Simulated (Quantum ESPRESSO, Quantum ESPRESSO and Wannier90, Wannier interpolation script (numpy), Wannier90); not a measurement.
# 2H PtS2 monolayer: intrinsic spin Hall effect

How well does 2H PtS2 monolayer turn a charge current into a spin current?

Main program and level: Quantum ESPRESSO and Wannier90; PBE, plane waves, spinors with spin–orbit coupling; Wannier interpolation.

## Step 1: Starting point

The cell holds 3 atoms: 1 Pt and 2 S. Cell: a = 3.070 Å, b = 3.070 Å, c = 16.120 Å, α = 90.0°, β = 90.0°, γ = 120.0°. own sheet built from covalent radii, 13 A of vacuum; start for a relaxation. Vacuum lies along c.

Coordinates:

```cif
data_structure
_symmetry_space_group_name_H-M 'P 1'
_symmetry_Int_Tables_number 1
_cell_length_a 3.0703
_cell_length_b 3.0703
_cell_length_c 16.1200
_cell_angle_alpha 90.000
_cell_angle_beta 90.000
_cell_angle_gamma 120.000
_cell_volume 131.60
loop_
_atom_site_label
_atom_site_type_symbol
_atom_site_fract_x
_atom_site_fract_y
_atom_site_fract_z
_atom_site_occupancy
Pt1 Pt 0.00000 0.00000 0.50000 1
S2 S 0.33333 0.66667 0.59682 1
S3 S 0.33333 0.66667 0.40318 1
```

 

## Step 2: Coarse relaxation

The built sheet is only a guess, so atoms and in-plane cell are relaxed first, cheaply: no spin–orbit coupling and a coarse mesh. The height of the cell is held.

File relax.in:

```
&control
  calculation = 'vc-relax', prefix = 'w', outdir = './tmp', pseudo_dir = './pseudo', forc_conv_thr = 2e-03, etot_conv_thr = 1e-5, nstep = 45
/
&system
  ibrav = 0, nat = 3, ntyp = 2
  ecutwfc = 76
  occupations = 'smearing', smearing = 'fd', degauss = 0.003675
/
&electrons
  conv_thr = 1e-09, mixing_beta = 0.4, electron_maxstep = 100
/
&ions
/
&cell
  cell_dofree = '2Dxy', press_conv_thr = 2.0
/
CELL_PARAMETERS angstrom
 3.0703400000 0.0000000000 0.0000000000
 -1.5351700000 2.6589920000 0.0000000000
 0.0000000000 0.0000000000 16.1200000000
ATOMIC_SPECIES
 Pt 1.0 Pt.upf
 S 1.0 S.upf
ATOMIC_POSITIONS crystal
 Pt 0.0000000000 0.0000000000 0.5000000000
 S 0.3333333300 0.6666666700 0.5968173300
 S 0.3333333300 0.6666666700 0.4031826700
K_POINTS automatic
 6 6 1 0 0 0
```

On the command line:

```sh
$ OMP_NUM_THREADS=1 mpirun -n 4 pw.x -nk 4 -in relax.in > relax.out
```

Output:

```text
[excerpt: banner, timings and solver notes left out]
Program PWSCF v.7.5 starts
     bravais-lattice index     =            0
     lattice parameter (alat)  =       5.8021  a.u.
     unit-cell volume          =     888.1067 (a.u.)^3
     number of atoms/cell      =            3
     number of atomic types    =            2
     number of electrons       =        30.00
     number of Kohn-Sham states=           19
[...]
Called by electrons:
     Called by c_bands:
     Called by *egterg:
     Called by h_psi:
                                        0.00s GPU  (     871 calls)
     General routines
     Parallel routines
=------------------------------------------------------------------------------=
   JOB DONE.
=------------------------------------------------------------------------------=
=------------------------------------------------------------------------------=
   JOB DONE.
=------------------------------------------------------------------------------=
[key lines of the parts left out:]
!    total energy              =    -305.28008047 Ry
the Fermi energy is     0.3257 ev
convergence has been achieved in  13 iterations
```

Elapsed: 95 s, on 4 MPI ranks of Arm Neoverse V1, shared host; 6.4 min of CPU time.

Over 10 geometries the lattice constant goes from 3.070 to 3.400 Å and the thickness between the outer atoms from 3.12 to 2.89 Å; the total force ends at 0.0034 eV/Å.

## Step 3: Relaxation

A finer mesh and a tighter force limit carry the relaxation on; a new start also renews the basis for the changed cell.

File relax.in:

```
&control
  calculation = 'vc-relax', prefix = 'w', outdir = './tmp', pseudo_dir = './pseudo', forc_conv_thr = 4e-04, etot_conv_thr = 1e-5, nstep = 45
/
&system
  ibrav = 0, nat = 3, ntyp = 2
  ecutwfc = 76
  occupations = 'smearing', smearing = 'fd', degauss = 0.003675
/
&electrons
  conv_thr = 1e-09, mixing_beta = 0.4, electron_maxstep = 100
/
&ions
/
&cell
  cell_dofree = '2Dxy', press_conv_thr = 0.5
/
CELL_PARAMETERS angstrom
 3.3995323417 0.0000000000 0.0000000000
 -1.6997661709 2.9440813689 0.0000000000
 0.0000000000 0.0000000000 16.1200000000
ATOMIC_SPECIES
 Pt 1.0 Pt.upf
 S 1.0 S.upf
ATOMIC_POSITIONS crystal
 Pt 0.0000000000 -0.0000000000 0.5000000000
 S 0.3333333333 0.6666666667 0.5896358718
 S 0.3333333333 0.6666666667 0.4103641282
K_POINTS automatic
 8 8 1 0 0 0
```

Output:

```text
[excerpt: banner, timings and solver notes left out]
[banner, memory and clock lines left out]
     bravais-lattice index     =            0
     lattice parameter (alat)  =       6.4242  a.u.
     unit-cell volume          =    1088.7562 (a.u.)^3
     number of atoms/cell      =            3
     number of atomic types    =            2
     number of electrons       =        30.00
     number of Kohn-Sham states=           19
[...]
total   stress  (Ry/bohr**3)                   (kbar)     P=        0.26
   0.00000516   0.00000000   0.00000000            0.76        0.00        0.00
   0.00000000   0.00000516   0.00000000            0.00        0.76        0.00
   0.00000000   0.00000000  -0.00000499            0.00        0.00       -0.73
     XML data file, charge density, pseudopotentials, collected wavefunctions
                                        0.00s GPU  (    1111 calls)
                                        0.00s GPU  (    1111 calls)
[key lines of the parts left out:]
!    total energy              =    -305.28131927 Ry
the Fermi energy is     0.2138 ev
convergence has been achieved in  13 iterations
```

It took 2.2 min on 4 MPI ranks.

Over 10 geometries the lattice constant goes from 3.400 to 3.482 Å and the thickness between the outer atoms from 2.89 to 2.77 Å; the total force ends at 0 eV/Å.

## Step 4: Self-consistent run

Without spin–orbit coupling the spin Hall conductivity of a non-magnetic crystal vanishes, so the run uses two-component states. It also sets the energy scale for the windows of the Wannier step.

File scf.in:

```
&control
  calculation = 'scf', prefix = 'w', outdir = './tmp', pseudo_dir = './pseudo'
/
&system
  ibrav = 0, nat = 3, ntyp = 2
  ecutwfc = 85
  occupations = 'smearing', smearing = 'fd', degauss = 0.003675
  nbnd = 39
  noncolin = .true., lspinorb = .true.
/
&electrons
  conv_thr = 1e-09, mixing_beta = 0.4, mixing_mode = 'local-TF', electron_maxstep = 100
/
CELL_PARAMETERS angstrom
 3.48218835 0.00000000 0.00000000
 -1.74109417 3.01566357 0.00000000
 0.00000000 0.00000000 16.12000000
ATOMIC_SPECIES
 Pt 1.0 Pt.upf
 S 1.0 S.upf
ATOMIC_POSITIONS crystal
 Pt -0.00000000 -0.00000000 0.50000000
 S 0.33333333 0.66666667 0.58601699
 S 0.33333333 0.66666667 0.41398301
K_POINTS automatic
 7 7 1 0 0 0
```

On the command line:

```sh
$ OMP_NUM_THREADS=1 mpirun -n 4 pw.x -nk 4 -in scf.in > scf.out
```

Output:

```text
[excerpt: banner, timings and solver notes left out]
[banner, memory and clock lines left out]
     bravais-lattice index     =            0
     lattice parameter (alat)  =       6.5804  a.u.
     unit-cell volume          =    1142.3437 (a.u.)^3
     number of atoms/cell      =            3
     number of atomic types    =            2
     number of electrons       =        30.00
     number of Kohn-Sham states=           39
     kinetic-energy cutoff     =      85.0000  Ry
     charge density cutoff     =     340.0000  Ry
     scf convergence threshold =      1.0E-09
     mixing beta               =       0.4000
     number of iterations used =            8  local-TF  mixing
     Exchange-correlation= PBE
                           (   1   4   3   4   0   0   0)
     Non magnetic calculation with spin-orbit
     celldm(1)=   6.580382  celldm(2)=   0.000000  celldm(3)=   0.000000
     celldm(4)=   0.000000  celldm(5)=   0.000000  celldm(6)=   0.000000
     crystal axes: (cart. coord. in units of alat)
               a(1) = (   1.000000   0.000000   0.000000 )
               a(2) = (  -0.500000   0.866025   0.000000 )
               a(3) = (   0.000000   0.000000   4.629273 )
     reciprocal axes: (cart. coord. in units 2 pi/alat)
               b(1) = (  1.000000  0.577350 -0.000000 )
               b(2) = (  0.000000  1.154701  0.000000 )
               b(3) = (  0.000000 -0.000000  0.216017 )
     PseudoPot. # 1 for Pt read from file:
     ./pseudo/Pt.upf
     Pseudo is Norm-conserving + core correction, Zval = 18.0
     Generated using ONCVPSP code by D. R. Hamann
     PseudoPot. # 2 for S  read from file:
     ./pseudo/S.upf
     Pseudo is Norm-conserving + core correction, Zval =  6.0
     Generated using ONCVPSP code by D. R. Hamann
     atomic species   valence    mass     pseudopotential
     Pt               18.00     1.00000     Pt( 1.00)
     S                 6.00     1.00000     S ( 1.00)
     12 Sym. Ops. (no inversion) found
   Cartesian axes
     site n.     atom                  positions (alat units)
         1        Pt     tau(   1) = (   0.0000000   0.0000000   2.3146364  )
         2        S      tau(   2) = (  -0.0000000   0.5773503   2.7128325  )
         3        S      tau(   3) = (  -0.0000000   0.5773503   1.9164403  )
     number of k points=     8  Fermi-Dirac smearing, width (Ry)=  0.0037
                       cart. coord. in units 2pi/alat
        k(    1) = (   0.0000000   0.0000000   0.0000000), wk =   0.0204082
[... cut ...]
   -14.3179 -14.3179 -12.7683 -12.7683  -6.4593  -6.4593  -5.6305  -5.6305
    -5.1459  -5.1459  -4.9770  -4.9770  -4.4352  -4.4352  -3.1451  -3.1451
    -1.8758  -1.8758  -0.7955  -0.7955  -0.2977  -0.2977   0.4463   0.4463
     1.2297   1.2297   4.8283   4.8283   5.7632   5.7632   6.3592
          k = 0.0000 0.4949 0.0000 ( 15104 PWs)   bands (ev):
   -98.9221 -98.9221 -64.2122 -64.2122 -49.3810 -49.3810 -49.1438 -49.1438
   -13.8518 -13.8518 -12.6274 -12.6274  -6.7830  -6.7830  -5.6540  -5.6540
    -5.2820  -5.2820  -5.1047  -5.1047  -3.8835  -3.8835  -3.0897  -3.0897
    -2.4076  -2.4076  -1.6691  -1.6691  -1.1510  -1.1510   1.1222   1.1222
     1.5537   1.5537   3.9447   3.9447   6.4325   6.4326   6.7888
          k = 0.1429 0.2474 0.0000 ( 15133 PWs)   bands (ev):
   -98.9224 -98.9224 -64.2106 -64.2104 -49.3788 -49.3784 -49.1335 -49.1324
   -14.4750 -14.4567 -12.8168 -12.8113  -6.3251  -6.2926  -5.8229  -5.6824
    -5.2384  -5.1567  -4.9772  -4.8174  -4.4884  -4.4459  -3.0616  -2.9445
    -1.5656  -1.5374  -0.6493  -0.6042  -0.3103   0.0172   0.0385   0.1229
     1.0890   1.3012   5.2259   5.2610   5.5487   5.6032   6.0805
          k = 0.1429 0.4124 0.0000 ( 15112 PWs)   bands (ev):
   -98.9222 -98.9222 -64.2120 -64.2117 -49.3809 -49.3800 -49.1434 -49.1409
   -13.9912 -13.9431 -12.6622 -12.6488  -6.5537  -6.5473  -5.9830  -5.7502
    -5.2655  -5.1868  -4.8665  -4.6381  -4.1356  -4.0463  -3.6540  -3.2741
    -2.3345  -2.2393  -1.7396  -1.6589  -0.8196  -0.4091   0.5181   0.6268
     1.4428   1.6287   4.7883   4.8122   6.5827   6.6056   7.1045
          k = 0.1429 0.5774 0.0000 ( 15094 PWs)   bands (ev):
   -98.9221 -98.9221 -64.2127 -64.2123 -49.3818 -49.3808 -49.1478 -49.1446
   -13.7521 -13.6870 -12.5881 -12.5707  -6.6296  -6.6144  -6.2145  -6.0030
    -5.3552  -5.2502  -4.6868  -4.4908  -3.8379  -3.7722  -3.4039  -3.2479
    -2.8577  -2.6344  -2.3490  -2.1400  -1.2189  -0.5515   0.9781   1.0875
     1.4193   1.5925   4.2391   4.3012   6.6300   6.8898   7.4548
          k = 0.2857 0.4949 0.0000 ( 15096 PWs)   bands (ev):
   -98.9221 -98.9221 -64.2129 -64.2124 -49.3821 -49.3806 -49.1497 -49.1451
   -13.7138 -13.6183 -12.5658 -12.5401  -6.5178  -6.3463  -6.2616  -6.2161
    -5.1918  -4.9840  -4.7007  -4.4684  -4.0695  -4.0610  -3.6754  -3.3356
    -2.8752  -2.8393  -2.6505  -2.4149  -0.9471  -0.1839   0.7608   0.8809
     1.4579   1.4743   4.9328   5.0190   5.7959   6.1496   8.1874
     the Fermi energy is     0.2285 ev
!    total energy              =    -305.72898354 Ry
     estimated scf accuracy    <          7.9E-11 Ry
     smearing contrib. (-TS)   =      -0.00097365 Ry
     internal energy E=F+TS    =    -305.72800988 Ry
     The total energy is F=E-TS. E is the sum of the following terms:
     one-electron contribution =   -1043.23262284 Ry
     hartree contribution      =     520.94754179 Ry
     xc contribution           =     -60.21537762 Ry
     ewald contribution        =     276.77244879 Ry
     convergence has been achieved in  13 iterations
     XML data file, charge density, pseudopotentials, collected wavefunctions
                                        0.00s GPU  (     141 calls)
                                        0.00s GPU  (     141 calls)
```

Run time: 77 s. Hardware: 4 MPI ranks; 5.1 min of CPU time.

This step gave:

```yaml
fermi_energy: 0.2285 eV
```

The run, held to time reversal, converged; its Fermi energy lies at 0.23 eV on this program's zero.

## Step 5: Reference path

A path that lies mostly off the mesh serves as the test of the interpolation.

File bands.in:

```
&control
  calculation = 'bands', prefix = 'w', outdir = './tmp', pseudo_dir = './pseudo', verbosity = 'low'
/
&system
  ibrav = 0, nat = 3, ntyp = 2
  ecutwfc = 85
  occupations = 'smearing', smearing = 'fd', degauss = 0.003675
  nbnd = 39
  noncolin = .true., lspinorb = .true.
/
&electrons
  conv_thr = 1e-09, mixing_beta = 0.4, mixing_mode = 'local-TF', electron_maxstep = 100, diago_full_acc = .true.
/
CELL_PARAMETERS angstrom
 3.48218835 0.00000000 0.00000000
 -1.74109417 3.01566357 0.00000000
 0.00000000 0.00000000 16.12000000
ATOMIC_SPECIES
 Pt 1.0 Pt.upf
 S 1.0 S.upf
ATOMIC_POSITIONS crystal
 Pt -0.00000000 -0.00000000 0.50000000
 S 0.33333333 0.66666667 0.58601699
 S 0.33333333 0.66666667 0.41398301
K_POINTS crystal_b
4
 0.00000000 0.00000000 0.00000000 10
 0.50000000 0.00000000 0.00000000 10
 0.33333333 0.33333333 0.00000000 10
 0.00000000 0.00000000 0.00000000 10
```

On the command line:

```sh
$ OMP_NUM_THREADS=1 mpirun -n 4 pw.x -nk 4 -in bands.in > bands.out
```

Output:

```text
[excerpt: banner, timings and solver notes left out]
[banner, memory and clock lines left out]
     bravais-lattice index     =            0
     lattice parameter (alat)  =       6.5804  a.u.
     unit-cell volume          =    1142.3437 (a.u.)^3
     number of atoms/cell      =            3
     number of atomic types    =            2
     number of electrons       =        30.00
     number of Kohn-Sham states=           39
     kinetic-energy cutoff     =      85.0000  Ry
     charge density cutoff     =     340.0000  Ry
     Exchange-correlation= PBE
[...]
0.8953   0.9170   3.3737   3.3771   4.8891   4.8893   5.2039
          k = 0.0000 0.0000 0.0000 ( 15209 PWs)   bands (ev):
   -98.9227 -98.9227 -64.2087 -64.2087 -49.3762 -49.3762 -49.1210 -49.1210
   -15.0254 -15.0254 -12.9984 -12.9984  -6.5308  -6.5308  -5.7348  -5.7348
    -5.0423  -5.0423  -4.7961  -4.7961  -4.2547  -4.2547  -2.1703  -2.1703
    -1.4246  -1.4246   0.3941   0.3941   0.4635   0.4635   0.8440   0.8440
     0.9914   0.9914   3.1739   3.1739   4.8370   4.8370   5.1439
     XML data file, pseudopotentials, collected wavefunctions
                                        0.00s GPU  (     502 calls)
                                        0.00s GPU  (     502 calls)
```

The job ended after 3.4 min (4 MPI ranks).

## Step 6: States on the Wannier mesh

This interface needs every point of a uniform mesh, without symmetry, and many empty states for the outer window.

File nscf.in:

```
&control
  calculation = 'nscf', prefix = 'w', outdir = './tmp', pseudo_dir = './pseudo', verbosity = 'low'
/
&system
  ibrav = 0, nat = 3, ntyp = 2
  ecutwfc = 85
  occupations = 'smearing', smearing = 'fd', degauss = 0.003675
  nbnd = 102
  noncolin = .true., lspinorb = .true.
  nosym = .true., noinv = .true.
/
&electrons
  conv_thr = 1e-09, mixing_beta = 0.4, mixing_mode = 'local-TF', electron_maxstep = 100, diago_full_acc = .true.
/
CELL_PARAMETERS angstrom
 3.48218835 0.00000000 0.00000000
 -1.74109417 3.01566357 0.00000000
 0.00000000 0.00000000 16.12000000
ATOMIC_SPECIES
 Pt 1.0 Pt.upf
 S 1.0 S.upf
ATOMIC_POSITIONS crystal
 Pt -0.00000000 -0.00000000 0.50000000
 S 0.33333333 0.66666667 0.58601699
 S 0.33333333 0.66666667 0.41398301
K_POINTS crystal
25
 0.0000000000 0.0000000000 0.0000000000 0.04000000
 0.0000000000 0.2000000000 0.0000000000 0.04000000
 0.0000000000 0.4000000000 0.0000000000 0.04000000
 ... (the rest of the uniform mesh)
```

On the command line:

```sh
$ OMP_NUM_THREADS=1 mpirun -n 4 pw.x -nk 4 -in nscf.in > nscf.out
```

Output:

```text
[excerpt: banner, timings and solver notes left out]
[banner, memory and clock lines left out]
     bravais-lattice index     =            0
     lattice parameter (alat)  =       6.5804  a.u.
     unit-cell volume          =    1142.3437 (a.u.)^3
     number of atoms/cell      =            3
     number of atomic types    =            2
     number of electrons       =        30.00
     number of Kohn-Sham states=          102
     kinetic-energy cutoff     =      85.0000  Ry
     charge density cutoff     =     340.0000  Ry
[...]
13.7759  13.7955  13.8457  13.8466  14.1731  14.2343  14.5685  14.5708
    15.0125  15.0166  15.0300  15.0380  15.4300  15.4310  15.9708  16.0291
    16.5476  16.7621  17.2758  17.2855  17.4043  17.4065  17.9159  17.9979
    18.3127  18.4238  18.8923  18.9410  19.1468  19.1585  19.8726  20.1699
    20.3676  20.3757  20.7190  20.7499  21.1377  21.1522
     the Fermi energy is     0.2149 ev
     (compare with:     0.2285 eV, computed in scf)
     XML data file, pseudopotentials, collected wavefunctions
                                        0.00s GPU  (     521 calls)
                                        0.00s GPU  (     521 calls)
```

Wall time 10 min (4 MPI ranks); 42 min of CPU time.

## Step 7: Overlaps, projections and spin matrices

Overlaps between neighbouring points give spreads and the position operator; the spin matrices serve the spin current.

File pw2wan.in:

```
&inputpp
  outdir = './tmp', prefix = 'w', seedname = 'w'
  write_mmn = .true., write_amn = .true., write_spn = .true., spn_formatted = .true.
/
```

On the command line:

```sh
$ OMP_NUM_THREADS=1 mpirun -n 4 pw2wannier90.x -in pw2wan.in > pw2wannier90.out
```

Output:

```text
[excerpt: banner, timings and solver notes left out]
[banner, memory and clock lines left out]
     Reading nscf_save data
     ./tmp/w.save/
     IMPORTANT: XC functional enforced from input :
     Exchange-correlation= PBE
                           (   1   4   3   4   0   0   0)
     Any further DFT definition will be discarded
     Please, verify this is what you really want
     Reading collected, re-writing distributed wavefunctions
      Spin CASE ( non-collinear )
  Wannier mode is: standalone
  -----------------
  *** Reading nnkp
  -----------------
[...]
0.000000    0.000000    2.314636  2  1  1    1.000000
[... cut ...]
  *** Compute  A projections
  Number of local k points =       25
  AMN calculated
  ---------------
  *** Compute  M
  ---------------
  Number of local k points =       25
  MMN calculated
  ------------------
  *** Compute  Spin
  ------------------
  Number of local k points =       25
  SPIN calculated
  *** Orbital terms are not computed
  *** SHC terms are not computed
  ----------------
  *** Write bands
  ----------------
  *** Plot info is not printed
  *** Parity info is not printed
  ------------
  *** Stop pp
  ------------
     Internal routines:
     Internal routines:
```

The job ended after 65 s (4 MPI ranks; 4.3 min of CPU time).

(Continued in part 2 of 3.)

[Logs and program files are shortened in this print: banners, set-up blocks, solver, clock and traceback lines can be left out without a mark of their own.]

[Logs are printed without paths, hosts, clocks, repeated set-up lines and the standing remarks that a program may print on its own settings, such as how far it seeks lower states.]

[Hosts, paths, dates, database ids (printed as entryN), source tags and the programs' standing remarks are cut or masked in the printed files.]

[Where a cell is said to come from a database of computed structures, the database is the Materials Project.]

[Lattice constants of own cells that a recipe calls measured were typed without a cited source.]
